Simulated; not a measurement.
# Amorphous In2O3: valence band and core levels

How wide do site differences make the core lines of amorphous In2O3? Spin–orbit coupling is left out of the bands throughout.

Main program and level: unnamed code; DFT, LDA, plane-wave PAW, default files, scalar-relativistic.

**1. Starting point**

The cell holds 30 atoms: 12 In and 18 O. Cell: a = 7.561 Å, b = 7.561 Å, c = 7.561 Å, α = 90.0°, β = 90.0°, γ = 90.0°. How the cell was made: glass; density 6.4 g/cm³; hottest run set to 3000 K; random start, relaxed, three short dynamics runs, relaxed.

**2. Relaxation**

Random starting positions are first pushed apart, with loose settings.

input.yaml

```yaml
crystal:
  lattice:
    - [7.5607904869, 0.0, 0.0]
    - [0.0, 7.5607904869, 0.0]
    - [0.0, 0.0, 7.5607904869]
  atoms:
    - { symbol: In, position: [0.8050029237, 0.8079407897, 0.515325561] }
    - { symbol: In, position: [0.2858013801, 0.0539307024, 0.3833688808] }
    - { symbol: In, position: [0.4349475522, 0.9741861933, 0.8976776081] }
    - { symbol: In, position: [0.8442310376, 0.3924046643, 0.4930230187] }
    - { symbol: In, position: [0.8954482394, 0.872195468, 0.0185172177] }
    - { symbol: In, position: [0.2355164573, 0.3197846543, 0.7998795261] }
    - { symbol: In, position: [0.5070681389, 0.5063850014, 0.2361941284] }
    - { symbol: In, position: [0.8449268015, 0.3678807389, 0.9510229812] }
    - { symbol: In, position: [0.1709753839, 0.6483513551, 0.4446756772] }
    - { symbol: In, position: [0.5551876386, 0.6026814201, 0.7519811076] }
    - { symbol: In, position: [0.1929805913, 0.1637163206, 0.7230523038] }
    - { symbol: In, position: [0.6692514858, 0.1191273809, 0.2575082996] }
    - { symbol: O, position: [0.3720879386, 0.4348204774, 0.4182963483] }
    - { symbol: O, position: [0.5305620337, 0.2214383244, 0.5393520417] }
    - { symbol: O, position: [0.1094364724, 0.2780555573, 0.1824362712] }
    - { symbol: O, position: [0.5624476202, 0.9650164106, 0.6305781951] }
    - { symbol: O, position: [0.3064499824, 0.2494522584, 0.2269915023] }
    - { symbol: O, position: [0.1758023428, 0.6520600883, 0.1689114289] }
    - { symbol: O, position: [0.5375233923, 0.3911007043, 0.6478399771] }
    - { symbol: O, position: [0.6407672446, 0.1051865559, 0.8065806373] }
    - { symbol: O, position: [0.7165981033, 0.6257492053, 0.3037637098] }
    - { symbol: O, position: [0.6453002233, 0.7629070471, 0.1736743664] }
    - { symbol: O, position: [0.1987248318, 0.4290156145, 0.0258343565] }
    - { symbol: O, position: [0.3703601546, 0.7451095448, 0.1896339349] }
    - { symbol: O, position: [0.0229571068, 0.1359099486, 0.3989636441] }
    - { symbol: O, position: [0.7978577821, 0.4530674758, 0.2516785508] }
    - { symbol: O, position: [0.8003923842, 0.0859342343, 0.0504987636] }
    - { symbol: O, position: [0.259646331, 0.78733558, 0.9106805996] }
    - { symbol: O, position: [0.3399179232, 0.9472799028, 0.6479334499] }
    - { symbol: O, position: [0.8652773178, 0.9855318093, 0.3134239443] }
kpoints:
  mp_grid: { grid: [1, 1, 1] }
scf:
  occupations: { method: fermi_dirac, width: 0.1 }
  n_extra_bands: 21
hamiltonian:
  xc: lda
  pseudopotentials: { kind: paw }
output:
  forces: true
basis:
  ecutwfc: 320
relax:
  f_tol: 0.2
  max_steps: 25
```

Started as:

```bash
$ dft run input.yaml --threads 8 --pin off --max-ram 40960MiB --backend cuda --events-out ev --progress --plain --runs-dir out
```

Numbers of over 12 decimals in the logs are rounded to 6 here.

Log:

```text
Warning: basis.ecutwfc = 320 eV is below the records' recommended 420 eV, and the density's cutoff is lower with it unless basis.ecutrho_ratio is high enough to keep the records' density cutoff: compare with a run at a higher cutoff
The last accepted step is kept in <dir> (removed where the run ends without a failure and the disk answers)
scf.n_extra_bands = 21 over 132 filled bands (N_el = 264.0): the run solves 153 bands
Engine: dft, aarch64-unknown-linux-gnu
Pseudopotentials: kind: paw
Pseudopotential: In, paw, valence charge 13, recommended cutoff 420 eV (normal), In.paw
Pseudopotential: O, paw, valence charge 6, recommended cutoff 420 eV (normal), O.paw
Functional definition: SPW92
  exchange = slater_x
  correlation = pw_c
[...]
Crystal: 30 atoms, lattice volume = 432.217 Å³
Basis set: ecut = 320 eV, 5575 PW (Γ)
Bands: 153, of which v1, the nominal top of the filled ones, is band 132 counted from 1 (131 counted from 0)
Symmetry: 1 space group operations
Space group: P1 (ITA 1), of the structure as read, at distance tolerance 7.6e-5 Å
k-points: 1
Non-local potential: In, projectors of the file, l = 0: 2, l = 1: 2, l = 2: 2, l = 3: 2
Non-local potential: O, projectors of the file, l = 0: 2, l = 1: 2, l = 2: 1
PAW form: soft (Blöchl's): semilocal exchange-correlation on the pseudo side does not see the compensation charge
PAW frozen core: In, regenerated for the run's functional, and the local potential with it (the file was generated under x = pbe(κ = 0.804, μ = 0.219515), c = pbe(β = 0.066725))
PAW frozen core: O, regenerated for the run's functional, and the local potential with it (the file was generated under x = pbe(κ = 0.804, μ = 0.219515), c = pbe(β = 0.066725))
PAW one-centre angular grid: In, 590 points (default); XC on 64 Gauss nodes
PAW one-centre angular grid: O, 110 points (default); XC on 64 Gauss nodes
Initial density: superposition of atomic densities (neutral atoms: chi_scale 0, normalization atom), corrected by the library's trained network
Initial wavefunctions: pseudopotential atomic-orbital guess
[...]
Functional: x = slater, c = lda
SCF iter   1: F=—  HF=-75515.548322 eV  |F-HF|=—  |Δ(HF+E_count)|=         —  Δρ=3.05e-1  dr2=1.29e3  ethr=1.77e-3  ⟨swp⟩=8.0  Hψ=821  notcnv=0
preconditioner: auto → LDOS  [insulator: Δε(μ)=0.322 eV  Ē_g=14.386 eV  σ=0.100 eV  W_gap=0.67  n_scr=122 (ndim 8)  ℏωp=28.7 eV  f_vac=0.069  D(μ)=8.23/eV (n_scr^D=32)  ε∞_Penn≈5.0  β→1.0]
SCF iter   2: F=—  HF=-75596.917137 eV  |F-HF|=—  |Δ(HF+E_count)|=    8.14e1  Δρ=4.06e-1  dr2=1.56e3  ethr=1.77e-3  ⟨swp⟩=14.0  Hψ=1064  notcnv=0  defer=3
[...]
SCF iter  14: F=-75364.756429 eV  HF=-75364.756446 eV  |F-HF|=1.69e-5  |Δ(HF+E_count)|=   8.37e-6  Δρ=6.31e-5  dr2=1.92e-5  ethr=3.01e-8  ⟨swp⟩=4.0  Hψ=502  notcnv=0
SCF 1 converged in 14 iterations: F = -75364.756429 eV  dr2 = 1.92e-5
[...]
relax step   1: F+E_penalty+E_count = -75364.75642944 eV  Δ(F+E_penalty+E_count) = +0.000e0 eV  max|allowed force component| = 1.618e2 eV/Å  Δτ_max = 0.0000 Å  (14 SCF iters, dr2 threshold 1.00e-4 eV, accepted)
[...]
relax step   2: F+E_penalty+E_count = -75404.56440558 eV  Δ(F+E_penalty+E_count) = -3.981e1 eV  max|allowed force component| = 3.988e1 eV/Å  Δτ_max = 0.1950 Å  (8 SCF iters, dr2 threshold 1.00e-4 eV, accepted)
[...]
relax step  25: F+E_penalty+E_count = -75452.51444191 eV  Δ(F+E_penalty+E_count) = -5.432e-1 eV  max|allowed force component| = 1.339e0 eV/Å  Δτ_max = 0.1930 Å  (12 SCF iters, accepted)
Step failed. What follows is not a result of the run: it is the report of the last solve that finished, which converged after 12 SCF iterations.
Free energy (F): -75452.514442 eV
Harris-Foulkes:  -75452.514442 eV  (|F-HF|=1.79e-8)
Internal energy: -75452.506536 eV  (E = F + TS)
E sigma→0 (E₀):  -75452.510489 eV
Entropy (-TS):   -0.007906 eV (-0.264 meV/atom)
Fermi energy:    8.997975 eV
--- Per-component energies (eV) ---
  E_band       = -462.727602
  E_kinetic    = 6095.580380
  E_local      = -20347.973406  (includes V_loc(G=0)·N_el)
  E_nonlocal   = 5322.936012
  E_hartree    = 7833.535803
  E_xc         = -3864.287787
  E_vxc        = -2888.476141  (∫ρ·V_xc dr)
  E_paw        = -50833.685485  (= ΣΔE_a)
  E_vpaw       = -4311.980429  (= ΣTr[D̂ρ^β])
  E_aug_tail   = 0.114089  (compensation charges beyond the density's cutoff)
  E_ewald      = -19663.885166
  E_core_change = 5.159024  (= ΣΔE_core)
  E_smearing   = -0.007906  (= −TS)
  E_closure    = 0.000000  (closes the sum)
  Σ components = -75452.514442   (vs F -75452.514442, Δ=0.00e0)
--- Forces (eV/Å), atoms counted from 1 ---
  atom   1  In     0.09018184    -0.12657417    -0.02489733
  atom   2  In    -0.10485885    -0.46650381     0.01325320
  atom   3  In    -0.00569141     0.07950664    -0.23068855
  atom   4  In     0.17463794    -0.17002195     0.08502417
  atom   5  In    -0.34628109    -0.56539240     0.07531422
  atom   6  In    -0.27842922    -0.10661765    -0.00551232
  atom   7  In     0.04999289     0.24339456     0.08557970
  atom   8  In     0.02312056    -0.16079334    -0.06420392
[...]
atom  27  O     -0.01628732     0.31744345    -0.04084036
  atom  28  O     -0.06595462    -0.02628518     0.20540821
  atom  29  O     -0.07015179     0.00675524     0.01935688
  atom  30  O     -0.14172940    -0.06902808    -0.26786048
  max |Σ_I F_I| component: 1.26e-4 eV/Å
--- Band table (eV) ---
  k-point 0: bands = ["-15.7388", "-13.7579", "-13.5472", "-13.4064", "-11.2396", "-10.5267", "-9.9075", "-9.8832", "-9.6761", "-9.5726", "-9.3863", "-9.3618", "-9.0972", "-8.1630", "-7.5694", "-7.4225", "-6.8730", "-6.8225", "-5.6237", "-5.5943", "-5.5386", "-5.5161", "-5.4840", "-5.4726", "-5.4367", "-5.4125", "-5.3952", "-5.3666", "-5.3608", "-5.3472", "-5.3389", "-5.3188", "-5.3135", "-5.2906", "-5.2781", "-5.265 [...]
End of that report.
this run last wrote the structure of step 25 to <dir>
Error: geometry relaxation did not converge after 25 steps: max|allowed force component| = 1.34e0 eV/Å (threshold 2.0e-1). Raise `relax.max_steps` over both its present limit and 25, loosen `relax.f_tol`, or start from a geometry closer to equilibrium. Where this run's directory can be resumed (`checkpoint.write`), a resume goes on for up to `relax.max_steps` more
```

Run time: 7.2 s. Hardware: 1 × NVIDIA GB200 with 8 threads of Arm Neoverse V2, shared host; peak memory 1 GiB.

No converged result was reached; the numbers in the log don't describe the system.

The program's message: “Error: geometry relaxation did not converge after 25 steps: max|allowed force component| = 1.34e0 eV/Å (threshold 2.0e-1). Raise `relax.max_steps` over both its present limit and 25, loosen `relax.f_t …”

(Continued in part 2 of 6.)

[Logs are printed without paths, hosts, clocks, repeated set-up lines and the standing remarks that a program may print on its own settings, such as how far it seeks lower states.]

[Hosts, paths, dates, database ids (printed as entryN), source tags and the programs' standing remarks are cut or masked in the printed files.]

[Maps of the electrostatic potential energy from the program leave out the sawtooth potential of an applied field or a dipole correction, so their vacuum need not be flat; work functions include it.]
